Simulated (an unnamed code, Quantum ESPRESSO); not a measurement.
## Sn (I4_1/amd): electron–phonon coupling with Quantum ESPRESSO

Aim: mode couplings and λ of Sn (I4_1/amd) by double-delta sums in Quantum ESPRESSO. The first relaxation steps of the session are not shown, so no cell shown is the starting entry, unless a step says so.

Main program and level: the unnamed code and Quantum ESPRESSO 7.5; DFT PBE, scalar-relativistic, plane waves, PAW, in the first sound run; inputs show where later runs differ.

### Step 1. The cell after earlier relaxation steps

The structure is tetragonal, space group I4_1/amd (No. 141). The conventional cell has a = 5.969 Å, b = 5.969 Å, c = 3.191 Å, α = 90.00°, β = 90.00°, γ = 90.00°. Nearest to Sn lie 6 Sn at 3.09 to 3.19 Å.

### Step 2. Tight relaxation

Phonons are second derivatives about the minimum, so the remaining forces must be small: the thresholds are tightened. Earlier relaxation steps are not shown.

Input file input.yaml:

```yaml
crystal:
  lattice:
    - [-2.9843469227, 2.9843469227, 1.5956366343]
    - [2.9843469227, -2.9843469227, 1.5956366343]
    - [2.9843469227, 2.9843469227, -1.5956366343]
  atoms:
    - { symbol: Sn, position: [0.75, 0.25, 0.5] }
    - { symbol: Sn, position: [0.0, 0.0, 0.0] }
kpoints:
  mp_grid: { grid: [10, 10, 10] }
hamiltonian:
  xc: pbe
scf:
  occupations: { method: methfessel_paxton, width: 0.2 }
output:
  forces: true
  stress: true
  eigenvalues: true
relax:
  adjacent_minimum: "off"
  f_tol: 0.001
  max_steps: 60
  cell: { stress_tol: 0.01 }
```

On the command line:

```bash
$ dft run input.yaml --threads 4 --pin off --max-ram 8192MiB --backend cpu --events-out ev --progress --plain --runs-dir out
```

Numbers of over 12 decimals in the logs are rounded to 6 here.

Output:

```text
[the first part of the log is left out]
  E_hartree    = 1088.169483
  E_xc         = -764.849758
  E_vxc        = -191.677423  (∫ρ·V_xc dr)
  E_paw        = -8272.030051  (= ΣΔE_a)
  E_vpaw       = -709.609004  (= ΣTr[D̂ρ^β])
  E_aug_tail   = -0.000001  (compensation charges beyond the density's cutoff)
  E_ewald      = -2643.119666
  E_smearing   = 0.000683  (= −TS)
  E_closure    = 0.000000  (closes the sum)
  Σ components = -12048.343745   (vs F -12048.343745, Δ=0.00e0)
--- Forces (eV/Å), atoms counted from 1 ---
  atom   1  Sn     0.00000000    -0.00000000     0.00000000
  atom   2  Sn     0.00000000    -0.00000000     0.00000000
  max |Σ_I F_I| component: 6.94e-18 eV/Å
--- Stress (GPa, compression-positive) ---
       -0.001617       0.000000      -0.000000
        0.000000      -0.001617       0.000000
       -0.000000       0.000000      -0.000424
  P = ⅓ Tr σ = -0.0012 GPa (-0.012 kbar)
--- Band table (eV; the first three rows and the last of 102) ---
  k-point 0: bands = ["-11.5254", "-11.4756", "-11.4272", "-11.4166", "-11.2777", "-11.2777", "-11.2696", "-11.2696", "-11.2024", "-11.1067", "-0.7366", "6.1019", "8.1355", "8.1355", "13.0388", "15.8965", "15.8965", "16.8939"]
  k-point 1: bands = ["-11.5181", "-11.4764", "-11.4311", "-11.4109", "-11.2809", "-11.2746", "-11.2681", "-11.2672", "-11.2065", "-11.1140", "-0.6514", "5.5153", "8.2367", "8.5692", "13.4303", "15.1779", "15.4117", "16.8956"]
  k-point 2: bands = ["-11.4970", "-11.4780", "-11.4408", "-11.3944", "-11.2913", "-11.2669", "-11.2650", "-11.2602", "-11.2181", "-11.1340", "-0.3962", "4.4327", "8.5381", "9.2605", "13.9576", "14.4028", "14.5362", "16.6516"]
  k-point 101: bands = ["-11.4821", "-11.4821", "-11.3018", "-11.3018", "-11.2934", "-11.2934", "-11.2756", "-11.2756", "-11.2663", "-11.2663", "2.5456", "2.5456", "5.5004", "5.5004", "15.3059", "15.3059", "18.7530", "18.7530"]
--- Relaxed structure (3 steps of the walk, 3 accepted, 1 SCFs on fresh bases) ---
  F+E_penalty+E_count = -12048.34374515 eV   max|allowed force component| = 0.000e0 eV/Å   (the final SCF, on the basis selected at the relaxed cell)
  cell:  # Å, volume = 56.8466 Å³
    - [-2.985767, 2.985767, 1.594162]
    - [2.985767, -2.985767, 1.594162]
    - [2.985767, 2.985767, -1.594162]
  atoms:
    - { symbol: Sn, position: [0.750000, 0.25, 0.5] }
    - { symbol: Sn, position: [0, 0, 0] }
```

Wall time 8 s (4 threads of Intel Xeon at 2.70GHz, shared host); peak memory 0.46 GiB; 27 s of CPU time.

Little changed from the start: no atom moved by 0.005 Å and no cell edge by 0.1 %.

This step gave:

```
pressure          : -0.001219 GPa
volume per atom   : 28.42 Å³
metallic on mesh  : yes
gap on the k-mesh : 0 eV
```

The largest force is now zero by symmetry and the largest stress component 0.0016 GPa.

### Step 3. Ground state with pw.x

ph.x needs a tightly converged ground state on the same k mesh; the cell is that of the step before.

This step: DFT PBE, scalar-relativistic, plane waves, GBRV ultrasoft pseudopotentials (Quantum ESPRESSO 7.5).

Input file pw.in:

```
&control
   calculation = 'scf'
   prefix = 'x'
   outdir = './tmp'
   pseudo_dir = './pseudo'
   tprnfor = .true.
   tstress = .true.
/
&system
   ibrav = 0
   nat = 2
   ntyp = 1
   ecutwfc = 45.0
   ecutrho = 360.0
   occupations = 'smearing'
   smearing = 'fd'
   degauss = 0.00734986
   nbnd = 24
/
&electrons
   conv_thr = 1.0d-11
   mixing_beta = 0.5
/
ATOMIC_SPECIES
 Sn    118.7100  Sn.upf
CELL_PARAMETERS angstrom
    -2.985766680    2.985766680    1.594161925
     2.985766680   -2.985766680    1.594161925
     2.985766680    2.985766680   -1.594161925
ATOMIC_POSITIONS crystal
 Sn     0.750000000   0.250000000   0.500000000
 Sn     0.000000000   0.000000000   0.000000000
K_POINTS automatic
 10 10 10 0 0 0
```

On the command line:

```bash
$ OMP_NUM_THREADS=1 mpirun -n 4 pw.x -nk 4 -in pw.in > pw.x.log
```

Output:

```text
Program PWSCF v.7.5

     This program is part of the open-source Quantum ESPRESSO suite
     for quantum simulation of materials; please cite
         "P. Giannozzi et al., J. Phys.:Condens. Matter 21 395502 (2009);
         "P. Giannozzi et al., J. Phys.:Condens. Matter 29 465901 (2017);
         "P. Giannozzi et al., J. Chem. Phys. 152 154105 (2020);
     in publications or presentations arising from this work. More details at

     Message from routine setup:
     using ibrav=0 with symmetry is DISCOURAGED, use correct ibrav instead

     G-vector sticks info
     --------------------
     sticks:   dense  smooth     PW     G-vecs:    dense   smooth      PW
     Sum        1383     691    243                44407    15681    3315

     Using Slab Decomposition

     bravais-lattice index     =            0
     lattice parameter (alat)  =       8.5291  a.u.
     unit-cell volume          =     383.6196 (a.u.)^3
     number of atoms/cell      =            2
     number of atomic types    =            1
     number of electrons       =        28.00
     number of Kohn-Sham states=           24
     kinetic-energy cutoff     =      45.0000  Ry
     charge density cutoff     =     360.0000  Ry
     scf convergence threshold =      1.0E-11
     mixing beta               =       0.5000
     number of iterations used =            8  plain     mixing
     Exchange-correlation=  SLA  PW   PBX  PBC
                           (   1   4   3   4   0   0   0)

     celldm(1)=   8.529127  celldm(2)=   0.000000  celldm(3)=   0.000000
     celldm(4)=   0.000000  celldm(5)=   0.000000  celldm(6)=   0.000000

     crystal axes: (cart. coord. in units of alat)
               a(1) = (  -0.661531   0.661531   0.353205 )
               a(2) = (   0.661531  -0.661531   0.353205 )
               a(3) = (   0.661531   0.661531  -0.353205 )

     reciprocal axes: (cart. coord. in units 2 pi/alat)
               b(1) = (  0.000000  0.755823  1.415609 )
               b(2) = (  0.755823  0.000000  1.415609 )
               b(3) = (  0.755823  0.755823  0.000000 )

     PseudoPot. # 1 for Sn read from file:
     ./pseudo/Sn.upf
     Pseudo is Ultrasoft + core correction, Zval = 14.0
     Using radial grid of  891 points,  6 beta functions with:
                l(1) =   0
                l(2) =   0
                l(3) =   1
                l(4) =   1
                l(5) =   2
                l(6) =   2
     Q(r) pseudized with  8 coefficients,  rinner =    1.350   1.350   1.350
                                                       1.350   1.350

     atomic species   valence    mass     pseudopotential
     Sn               14.00   118.71000     Sn( 1.00)

     16 Sym. Ops., with inversion, found ( 8 have fractional translation)

   Cartesian axes

     site n.     atom                  positions (alat units)
         1        Sn     tau(   1) = (   0.0000000   0.6615309   0.1766024  )
         2        Sn     tau(   2) = (   0.0000000   0.0000000   0.0000000  )

     number of k points=   102  Fermi-Dirac smearing, width (Ry)=  0.0073

     Number of k-points >= 100: set verbosity='high' to print them.

     Dense  grid:    44407 G-vectors     FFT dimensions: (  60,  60,  54)

     Smooth grid:    15681 G-vectors     FFT dimensions: (  40,  40,  40)

     Initial potential from superposition of free atoms

     starting charge      25.9999, renormalised to      28.0000
     Starting wfcs are   18 randomized atomic wfcs +    6 random wfcs

     Self-consistent Calculation

     iteration #  1     ecut=    45.00 Ry     beta= 0.50
     Davidson diagonalization with overlap
     ethr =  1.00E-02,  avg # of iterations =  8.3

     total energy              =    -317.92133231 Ry
     estimated scf accuracy    <       2.35296849 Ry

     iteration #  2     ecut=    45.00 Ry     beta= 0.50
     Davidson diagonalization with overlap
     ethr =  8.40E-03,  avg # of iterations =  2.0

     total energy              =    -318.47139597 Ry
     estimated scf accuracy    <       0.02247771 Ry

     iteration #  3     ecut=    45.00 Ry     beta= 0.50
     Davidson diagonalization with overlap
     ethr =  8.03E-05,  avg # of iterations =  6.4

     total energy              =    -318.47520067 Ry
     estimated scf accuracy    <       0.00625328 Ry

     iteration #  4     ecut=    45.00 Ry     beta= 0.50
     Davidson diagonalization with overlap
     ethr =  2.23E-05,  avg # of iterations =  3.3

     total energy              =    -318.47590154 Ry
     estimated scf accuracy    <       0.00094146 Ry

     iteration #  5     ecut=    45.00 Ry     beta= 0.50
     Davidson diagonalization with overlap
     c_bands:  1 eigenvalues not converged
     ethr =  3.36E-06,  avg # of iterations =  4.2

     total energy              =    -318.47626806 Ry
     estimated scf accuracy    <       0.00028570 Ry

     iteration #  6     ecut=    45.00 Ry     beta= 0.50
     Davidson diagonalization with overlap
     ethr =  1.02E-06,  avg # of iterations =  1.4

     total energy              =    -318.47627809 Ry
     estimated scf accuracy    <       0.00002384 Ry

     iteration #  7     ecut=    45.00 Ry     beta= 0.50
     Davidson diagonalization with overlap
     ethr =  8.51E-08,  avg # of iterations =  2.1

     total energy              =    -318.47628646 Ry
     estimated scf accuracy    <       0.00000005 Ry

     iteration #  8     ecut=    45.00 Ry     beta= 0.50
     Davidson diagonalization with overlap
     ethr =  1.74E-10,  avg # of iterations =  6.4

     total energy              =    -318.47628704 Ry
     estimated scf accuracy    <       0.00000015 Ry

     iteration #  9     ecut=    45.00 Ry     beta= 0.50
     Davidson diagonalization with overlap
     c_bands:  1 eigenvalues not converged
     ethr =  1.74E-10,  avg # of iterations =  2.2

     total energy              =    -318.47628705 Ry
     estimated scf accuracy    <       0.00000001 Ry

     iteration # 10     ecut=    45.00 Ry     beta= 0.50
     Davidson diagonalization with overlap
     ethr =  4.17E-11,  avg # of iterations =  2.1

     total energy              =    -318.47628705 Ry
     estimated scf accuracy    <          5.8E-10 Ry

     iteration # 11     ecut=    45.00 Ry     beta= 0.50
     Davidson diagonalization with overlap
     ethr =  2.08E-12,  avg # of iterations =  2.0

     total energy              =    -318.47628705 Ry
     estimated scf accuracy    <          8.5E-11 Ry

     iteration # 12     ecut=    45.00 Ry     beta= 0.50
     Davidson diagonalization with overlap
     ethr =  3.05E-13,  avg # of iterations =  1.6

     total energy              =    -318.47628705 Ry
     estimated scf accuracy    <          8.2E-11 Ry

     iteration # 13     ecut=    45.00 Ry     beta= 0.50
     Davidson diagonalization with overlap
     ethr =  2.95E-13,  avg # of iterations =  2.0

     End of self-consistent calculation

     Number of k-points >= 100: set verbosity='high' to print the bands.

     the Fermi energy is    10.0999 ev

!    total energy              =    -318.47628705 Ry
     estimated scf accuracy    <          2.4E-14 Ry
     smearing contrib. (-TS)   =      -0.00240631 Ry
     internal energy E=F+TS    =    -318.47388075 Ry

     The total energy is F=E-TS. E is the sum of the following terms:
     one-electron contribution =    -116.01450503 Ry
     hartree contribution      =      77.78484178 Ry
     xc contribution           =     -85.97850517 Ry
     ewald contribution        =    -194.26571233 Ry

     convergence has been achieved in  13 iterations

     Forces acting on atoms (cartesian axes, Ry/au):

     atom    1 type  1   force =    -0.00000000   -0.00000000   -0.00000000
     atom    2 type  1   force =     0.00000000    0.00000000    0.00000000

     Total force =     0.000000     Total SCF correction =     0.000000

     Computing stress (Cartesian axis) and pressure

          total   stress  (Ry/bohr**3)                   (kbar)     P=      -17.04
  -0.00011594   0.00000000   0.00000000          -17.06        0.00        0.00
   0.00000000  -0.00011594   0.00000000            0.00      -17.06        0.00
   0.00000000   0.00000000  -0.00011562            0.00        0.00      -17.01

     Writing all to output data dir ./tmp/x.save/ :
     XML data file, charge density, pseudopotentials, collected wavefunctions

   JOB DONE.
```

This step gave:

* pressure: -1.704 GPa

With these potentials, mesh and smearing the cell is at -1.7 GPa, so it is not at its own rest, or the cutoff leaves a Pulay stress.

### Step 4. Phonons and couplings with ph.x: Fermi–Dirac smearing of 0.1 eV

ph.x gives each mode's frequency and linewidth; λ of a mode follows from Gaussian double-delta sums over the k mesh, here at four widths.

Input file ph.in:

```
phonons and couplings
&inputph
   prefix = 'x'
   outdir = './tmp'
   tr2_ph = 1.0d-15
   fildyn = 'x.dyn'
   fildvscf = 'dvscf'
   ldisp = .true.
   nq1 = 2
   nq2 = 2
   nq3 = 2
   electron_phonon = 'simple'
   el_ph_ngauss = 0
   el_ph_sigma = 0.00734986
   el_ph_nsigma = 4
   alpha_mix(1) = 0.5
   amass(1) = 118.71
/
```

On the command line:

```bash
$ OMP_NUM_THREADS=1 mpirun -n 4 ph.x -nk 4 -in ph.in > ph.x.log
```

Output:

```text
[banner, memory and clock lines left out]
Program PHONON v.7.5

     ./tmp/x.save/

     IMPORTANT: XC functional enforced from input :
     Exchange-correlation= PBE
                           (   1   4   3   4   0   0   0)
     Any further DFT definition will be discarded
     Please, verify this is what you really want

     G-vector sticks info

     Reading collected, re-writing distributed wavefunctions in ./tmp/

     Dynamical matrices for ( 2, 2, 2)  uniform grid of q-points
     (   4 q-points):
       N         xq(1)         xq(2)         xq(3)
       1   0.000000000   0.000000000   0.000000000
       2  -0.377911288  -0.377911288   0.000000000
       3  -0.377911288   0.000000000  -0.707804466
       4  -0.755822575  -0.755822575  -1.415608932

     Number and degeneracy of irreps per q-point
       N         xq(1)         xq(2)         xq(3)   N irreps
       1   0.000000000   0.000000000   0.000000000       4
        1   2   1   2
       2  -0.377911288  -0.377911288   0.000000000       3
        2   2   2
       3  -0.377911288   0.000000000  -0.707804466       6
     No degeneracy
       4  -0.755822575  -0.755822575  -1.415608932       3
        2   2   2

     Saving dvscf to file. Distribute only q points, not irreducible representations.

     Calculation of q =    0.0000000   0.0000000   0.0000000
MPI_ABORT was invoked on rank 3 in communicator MPI_COMM_WORLD
  Proc: [[57460,1],3]
  Errorcode: 1

You may or may not see output from other processes, depending on
exactly when Open MPI kills them.
     warning: symmetry operation #  3 not compatible with FFT grid.
   0   0   1
[...]
warning: symmetry operation #  4 not compatible with FFT grid.
[...]
warning: symmetry operation #  5 not compatible with FFT grid.
[...]
warning: symmetry operation # 15 not compatible with FFT grid.
[...]
warning: symmetry operation # 16 not compatible with FFT grid.
[...]
-1  -1  -1
   0   1   0

 %%%%%%%%%%%%%%%%%%%%%%%%%%%%%%%%%%%%%%%%%%%%%%%%%%%%%%%%%%%%%%%%%%%%%%%%%%%%%%
     Error in routine phq_setup (1):
     FFT grid incompatible with symmetry
 %%%%%%%%%%%%%%%%%%%%%%%%%%%%%%%%%%%%%%%%%%%%%%%%%%%%%%%%%%%%%%%%%%%%%%%%%%%%%%

     stopping ...

prterun has exited due to process rank 3 with PID 0 on node vm calling
"abort". This may have caused other processes in the application to be
terminated by signals sent by prterun (as reported here).
```

The input was rejected at the start.

The program's message: “Error in routine phq_setup (1): FFT grid incompatible with symmetry”

[end of part 1 of 3]

[Logs are printed without paths, hosts, clocks, repeated set-up lines and the standing remarks that a program may print on its own settings, such as how far it seeks lower states.]

[Hosts, paths, dates, database ids (printed as entryN), source tags and the programs' standing remarks are cut or masked in the printed files.]
